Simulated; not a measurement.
# 1T-ZrSeTe monolayer in a perpendicular field

Wanted: the out-of-plane response of the 1T-ZrSeTe monolayer. A positive field points along +c.

Main program and level: unnamed code; plane-wave DFT, PBE-D3(BJ), built-in PAW.

Report form: the programs' logs are mostly left out.

### Step 1. The starting structure

The cell holds 3 atoms: 1 Te, 1 Zr and 1 Se. Cell: a = 3.885 Å, b = 3.885 Å, c = 38.222 Å, α = 90.0°, β = 90.0°, γ = 120.0°. Vacuum lies along c.

### Step 2. Relaxing the slab

The starting cell is a guess, so the in-plane lattice and the atoms are relaxed first, with the slab cut off from its images along the normal.

input.yaml reads:

```yaml
crystal:
  lattice:
    - [3.885, 0.0, 0.0]
    - [-1.9425, 3.3645086937, 0.0]
    - [0.0, 0.0, 38.2219849649]
  atoms:
    - { symbol: Te, position: [0.6666666667, 0.3333333333, 0.4526190886] }
    - { symbol: Zr, position: [0.0, 0.0, 0.5037510983] }
    - { symbol: Se, position: [0.3333333333, 0.6666666667, 0.5473809114] }
  periodic: [true, true, false]
kpoints:
  mp_grid: { grid: [12, 12, 1] }
hamiltonian:
  xc: pbe
  dispersion: d3bj
scf:
  occupations: { method: fermi_dirac, width: 0.05 }
  convergence: { dr2_threshold: 1.0e-09 }
relax:
  f_tol: 0.004
  max_steps: 90
  cell: {}
output:
  write_potential: true
  write_density: true
  volumetric_format: npy
```

Command:

```sh
$ dft run input.yaml --threads 2 --pin off --max-ram 3072MiB --backend cpu --events-out ev --progress --plain --runs-dir out
```

Run time: 2.4 min. Hardware: 2 threads of Arm Neoverse N1, shared host; peak memory 0.79 GiB.

Step by step:

```tsv
step	energy less that of the first step (eV)	largest force component (eV/Å)	volume (Å³)
1	0.0000	1.4215	499.60
2	-0.1603	0.5351	494.32
3	-0.1736	0.3286	493.16
4	-0.1830	0.0201	488.38
5	-0.1836	0.0085	486.18
6	-0.1837	0.0004	484.75
7*	-0.1834	0.0005	484.75
```

Relaxation steps marked * repeat the geometry before them on a plane-wave basis chosen anew for their cell, so energy and pressure can jump there.

Forces are held to the 6 operations that the run works with; a distortion that breaks them can't arise in this run.

```tsv
cell as run	before	after	change
a (Å)	3.885	3.827	-1.5 %
b (Å)	3.885	3.827	-1.5 %
```

The atoms that moved most (Å, along periodic axes as changes of fractional coordinates times the final cell, across vacuum about the mean position):

```tsv
atom	dx	dy	dz	length
Se3	0.000	0.000	-0.126	0.126
Te1	0.000	0.000	0.088	0.088
Zr2	0.000	0.000	0.038	0.038
```

The relaxed structure:

```cif
data_structure
_symmetry_space_group_name_H-M 'P 1'
_symmetry_Int_Tables_number 1
_cell_length_a 3.8268
_cell_length_b 3.8268
_cell_length_c 38.2220
_cell_angle_alpha 90.000
_cell_angle_beta 90.000
_cell_angle_gamma 120.000
_cell_volume 484.75
loop_
_atom_site_label
_atom_site_type_symbol
_atom_site_fract_x
_atom_site_fract_y
_atom_site_fract_z
_atom_site_occupancy
Te1 Te 0.66667 0.33333 0.45492 1
Zr2 Zr 0.00000 0.00000 0.50474 1
Se3 Se 0.33333 0.66667 0.54409 1
```

This step gave:

- energy at zero smearing: -16637.1240 eV

The lattice constant a goes from 3.885 to 3.827 Å.

### Step 3. Atoms held, field 0

A sawtooth potential applies the field, turning back in the middle of the vacuum. With the dipole correction the typed value is the field outside the slab. The induced dipole is small, so the SCF threshold is tight.

The cell differs from the one that the last finished run ended in (c 38.222 → 21.408 Å).

input.yaml reads:

```yaml
crystal:
  lattice:
    - [3.8268041942, 0.0, 0.0]
    - [-1.9134020971, 3.3141096475, 0.0]
    - [0.0, 0.0, 21.4082609162]
  atoms:
    - { symbol: Te, position: [0.6666666667, 0.3333333333, 0.4203984637] }
    - { symbol: Zr, position: [0.0, 0.0, 0.5093499657] }
    - { symbol: Se, position: [0.3333333333, 0.6666666667, 0.5796015363] }
kpoints:
  mp_grid: { grid: [12, 12, 1] }
  band_path:
    path: [[0, 0, 0], [0.5, 0, 0], [0.33333333, 0.33333333, 0], [0, 0, 0]]
    npoints: 16
hamiltonian:
  xc: pbe
  dispersion: d3bj
scf:
  occupations: { method: fermi_dirac, width: 0.02585 }
  convergence: { dr2_threshold: 1.0e-10 }
efield:
  axis: 3
  dipole_correction: true
  ramp_position: 0.97
  ramp_width: 0.06
  amplitude: 0
output:
  dos: { projected: true, e_range: [-6, 5] }
  write_potential: true
  write_density: true
  volumetric_format: npy
  elf: true
```

It took 24 s on 2 threads; peak memory 0.58 GiB; 47 s of CPU time.

Numbers from this step:

* energy at zero smearing: -16637.1244 eV
* work function, upper face: 4.919 eV
* work function, lower face: 4.868 eV
* dipole along the normal: -0.003611 e·Å
* step between the vacuum levels: 0.05151 eV

Running mean over a fixed 2.5 Å (it still follows the layers) of the planar mean; the ramp of the sawtooth is left out. Electron's electrostatic potential energy less the Fermi level against z:

z (Å), electron's electrostatic potential energy less the Fermi level (eV) and a bar from the least value:
```
     2.97       4.87 ##############################
     3.42       4.87 ##############################
     3.87       4.87 ##############################
     4.16       4.87 ##############################
     4.61       4.87 ##############################
     5.05       4.86 ##############################
     5.50       4.85 ##############################
     5.95       4.82 ##############################
     6.24       4.75 ##############################
     6.69       4.46 #############################
     7.14       3.54 ###########################
     7.58       2.53 ########################
     8.03       1.78 ######################
     8.47       0.46 ###################
     8.77      -0.47 #################
     9.22      -2.07 #############
     9.66      -4.05 ########
    10.11      -5.91 ####
    10.56      -7.26 #
    10.85      -7.56 
    11.30      -7.51 
    11.74      -6.81 ##
    12.19      -4.55 #######
    12.64      -1.84 ##############
    12.93      -0.40 #################
    13.38       1.37 #####################
    13.83       2.83 #########################
    14.27       4.04 ############################
    14.72       4.69 #############################
    15.16       4.86 ##############################
    15.46       4.90 ##############################
    15.91       4.91 ##############################
    16.35       4.92 ##############################
    16.80       4.92 ##############################
    17.25       4.92 ##############################
    17.54       4.92 ##############################
    17.99       4.92 ##############################
    18.43       4.92 ##############################
```

The density of states has structure finer than the step of the table below, so its rows give means over 0.25 eV, whole bins alone (the curve runs from -6 to 1.99 eV). Peaks (eV: height): -3.680: 8.73, -3.550: 9.52, -3.020: 12.1, -2.910: 10.1, -2.770: 16.3, -2.660: 12.0, -1.860: 10.9.

Density of states against energy, zero at the Fermi level; means over each step:

energy (eV), density of states (states/eV a cell) and a bar:
```
    -5.00        0.0 
    -4.75        0.9 ####
    -4.50        1.4 ######
    -4.25        2.8 ############
    -4.00        2.8 ###########
    -3.75        3.9 ################
    -3.50        3.2 #############
    -3.25        1.1 #####
    -3.00        5.6 #######################
    -2.75        7.2 ##############################
    -2.50        2.0 ########
    -2.25        1.3 ######
    -2.00        2.7 ###########
    -1.75        3.5 ###############
    -1.50        3.0 #############
    -1.25        2.8 ###########
    -1.00        1.9 ########
    -0.75        0.9 ####
    -0.50        0.6 ##
    -0.25        0.4 #
     0.00        0.5 ##
     0.25        1.3 #####
     0.50        1.6 #######
     0.75        2.9 ############
     1.00        1.1 #####
     1.25        1.2 #####
     1.50        2.3 #########
     1.75        3.5 ##############
```

Projected DOS per atom over height of the atomic layer and energy from the Fermi level. Layers: Te Zr Se from below.

Ten even steps from '0' (0.00 states/eV) to '9' (2.47 states/eV), each cell a mean:
```
291
151
030
181
040
010
000
110
511
613
713
311
458
469
012
637
235
124
011
000
000
000
```
Columns: height of the atomic layer (Å) from 9 to 12.4 (not evenly spaced); rows upwards: energy from the Fermi level (eV) from -5.96 to 1.96.

Electronic bands along the path, in eV, zero at the Fermi level:

```tsv
point	band 19	band 20	band 21	band 22	band 23	band 24	band 25	band 26
Γ	-2.69	-1.70	0.36	0.36	0.74	0.74	1.12	3.85
halfway	-2.61	-2.61	-1.27	-0.76	0.39	1.87	1.88	3.22
M	-2.93	-2.74	-1.87	-0.92	-0.01	2.22	2.56	4.09
halfway	-2.97	-2.73	-2.14	-1.90	0.80	2.15	2.25	3.43
K	-3.61	-2.56	-2.50	-2.22	1.57	1.77	1.86	3.55
halfway	-3.01	-2.49	-1.62	-1.18	0.85	1.43	2.29	3.15
Γ	-2.69	-1.70	0.36	0.36	0.74	0.74	1.12	3.85
```

Electrostatic potential energy in the ca plane at fractional y = 0.000, with atoms of Zr within 0.2 Å of it. With pseudopotentials it is smooth inside the atoms' cores, unlike the true potential.

Values in eV, 6 rows by 16 columns, each cell a mean:
```
  4   4   4   4   4   4   4   1 -24 -32  -5   3   4   4   4   4
  4   4   4   4   4   4   2  -1  -7 -12  -1   3   4   4   4   4
  4   4   4   4   4   4  -1  -6   0   0  -2   2   4   4   4   4
  4   4   4   4   4   4   0  -4  -1  -2  -1   2   4   4   4   4
  4   4   4   4   4   4   3   0 -12 -20  -2   3   4   4   4   4
  4   4   4   4   4   4   4   0 -26 -33  -6   3   4   4   4   4
```
Columns run along c (16.0 Å, from fractional 0.09 to 0.84 of the cell; values clipped at the 3rd and 97th percentile), rows up along a (3.8 Å). Atoms in or near the plane, at fractional coordinates: Zr at (0.51, 0.00).

ELF in the ca plane at fractional y = 0.000, with atoms of Zr within 0.2 Å of it. It is the smooth field of the valence electrons, not physical close to the nuclei.

Ten even steps from '0' (0.00) to '9' (0.78), each cell a mean:
```
00000000000000000011213985961010000000000000
00000000000000001234532699832332100000000000
00000000000000023567774223235775310000000000
00000000000000246887787411378998631000000000
00000000000001368987778633689998742000000000
00000000000001257887787522589998641000000000
00000000000000135777886211257887421000000000
00000000000000012356653367523553100000000000
00000000000000000112322899951111000000000000
00000000000000000001113952871000000000000000
```
Columns run along c (16.0 Å, from fractional 0.09 to 0.84 of the cell), rows up along a (3.8 Å). Atoms in or near the plane, at fractional coordinates: Zr at (0.51, 0.00).

Valence density in the ca plane at fractional y = 0.000, with atoms of Zr within 0.2 Å of it. It is the smooth field of the valence electrons, not physical close to the nuclei.

Values in e/Å³, 6 rows by 16 columns, each cell a mean:
```
0.0 0.0 0.0 0.0 0.0 0.0 0.0 0.1 1.6 2.8 0.2 0.0 0.0 0.0 0.0 0.0
0.0 0.0 0.0 0.0 0.0 0.0 0.1 0.2 0.3 0.5 0.2 0.1 0.0 0.0 0.0 0.0
0.0 0.0 0.0 0.0 0.0 0.0 0.2 0.4 0.2 0.2 0.3 0.1 0.0 0.0 0.0 0.0
0.0 0.0 0.0 0.0 0.0 0.0 0.2 0.3 0.2 0.2 0.3 0.1 0.0 0.0 0.0 0.0
0.0 0.0 0.0 0.0 0.0 0.0 0.1 0.2 0.6 1.0 0.2 0.1 0.0 0.0 0.0 0.0
0.0 0.0 0.0 0.0 0.0 0.0 0.0 0.1 2.0 3.1 0.3 0.0 0.0 0.0 0.0 0.0
```
Columns run along c (16.0 Å, from fractional 0.09 to 0.84 of the cell), rows up along a (3.8 Å). Atoms in or near the plane, at fractional coordinates: Zr at (0.51, 0.00).

The work function of the upper face is 4.92 eV.

### Step 4. Single point, field 0.1 V/Å

Edit input.yaml of step 3 so:

```diff
@@ -25,5 +25,4 @@
   ramp_width: 0.06
-  amplitude: 0
+  amplitude: 0.1
 output:
-  dos: { projected: true, e_range: [-6, 5] }
   write_potential: true
@@ -31,2 +30 @@
   volumetric_format: npy
-  elf: true
```

Elapsed: 25 s, on 2 threads; peak memory 0.54 GiB; 50 s of CPU time.

The dipole is 0.0365 e·Å, 0.0401 e·Å from its value without field.

### Step 5. Atoms held, field -0.1 V/Å

Edit input.yaml of step 4 so:

```diff
@@ -25,3 +25,3 @@
   ramp_width: 0.06
-  amplitude: 0.1
+  amplitude: -0.1
 output:
```

The job ended after 25 s (2 threads; peak memory 0.54 GiB).

The dipole is -0.0437 e·Å, -0.0400 e·Å from its value without field.

### Step 6. Response, atoms held

This step: plane-wave DFT, PBE-D3(BJ), built-in PAW; response to a field along the normal, atoms held.

The dipoles give the slope, and the difference of two potentials shows where the field is screened.

This step gave:

```
equivalent conductor thickness p/(ε₀AE) : 5.715 Å
distance between the outer atoms        : 3.408 Å
```

Dipole of the cell against applied field:

```tsv
applied field (V/Å)	dipole of the cell (e·Å)
-0.1000	-0.0437
0.0000	-0.00361
0.1000	0.0365
```

Local field over the applied field, running mean. From the potentials at -0.1 and 0.1 V/Å; running mean over 2.5 Å. Local field over applied field against z:

```tsv
z (Å)	local field over applied field
4.5	0.997
5.0	0.993
5.5	0.979
6.0	0.946
6.5	0.871
7.0	0.741
7.5	0.574
8.0	0.397
8.5	0.231
9.0	0.104
9.5	0.0456
10.0	0.0311
10.5	0.0269
11.0	0.0356
11.5	0.0568
12.0	0.0932
12.5	0.184
13.0	0.335
13.5	0.510
14.0	0.686
14.5	0.838
15.0	0.933
15.5	0.975
16.0	0.992
16.5	0.997
17.0	0.999
```

Electrons, planar mean, per unit field. The induced electron density by z:

z (Å), induced electron density (e/Å³ per V/Å) and a bar from the least value:
```
      4.5    0.00001 ################
      5.0    0.00003 ################
      5.5    0.00010 ################
      6.0    0.00027 #################
      6.5    0.00068 ###################
      7.0    0.00160 #######################
      7.5    0.00298 #############################
      8.0    0.00318 ##############################
      8.5    0.00123 #####################
      9.0    0.00070 ###################
      9.5    0.00057 ##################
     10.0   -0.00044 ##############
     10.5   -0.00077 #############
     11.0    0.00035 #################
     11.5    0.00035 #################
     12.0   -0.00052 ##############
     12.5   -0.00064 #############
     13.0   -0.00260 ####
     13.5   -0.00360 
     14.0   -0.00212 #######
     14.5   -0.00089 ############
     15.0   -0.00032 ##############
     15.5   -0.00011 ###############
     16.0   -0.00004 ################
     16.5   -0.00001 ################
     17.0    0.00000 ################
```

By hand: between -0.1 and 0.1 V/Å the dipole changes by 0.08011 e·Å, a slope of 0.4005 e·Å²/V. A perfect conductor of thickness t has p = ε₀AEt, so t = 180.95 × 0.4005 / 12.682 = 5.71 Å (e/ε₀ = 180.95 V·Å, A in Å²).

The induced dipole is that of a conductor 5.71 Å thick.

### Step 7. Results

| Property | Result |
| --- | --- |
| gap without field | none |
| work function, upper face | 4.92 eV |
| step between the vacuum levels | 0.0515 eV |
| equivalent conductor thickness, atoms held | 5.71 Å |

**Reading.** The induced dipole equals that of a perfect conductor 5.71 Å thick, while the outer atoms lie 3.41 Å apart. The two faces differ: the vacuum level above lies 0.05 eV higher than the one below. There is no gap over 0.03 eV, with or without the field. The main runs have no spin polarisation; a magnetic state could lie lower and would change these results. Spin-orbit coupling is left out, which matters for the bands of elements this heavy.

[Logs are printed without paths, hosts, clocks, repeated set-up lines and the standing remarks that a program may print on its own settings, such as how far it seeks lower states.]

[Hosts, paths, dates, database ids (printed as entryN), source tags and the programs' standing remarks are cut or masked in the printed files.]

[Maps of the electrostatic potential energy from the program leave out the sawtooth potential of an applied field or a dipole correction, so their vacuum need not be flat; planar profiles and work functions include it.]

[The density of states shown here was stored with 400 of the rows of the run's finer table, so its peaks can read low, often by over a quarter, or be missed, and its means over a window can be off by a tenth or more.]
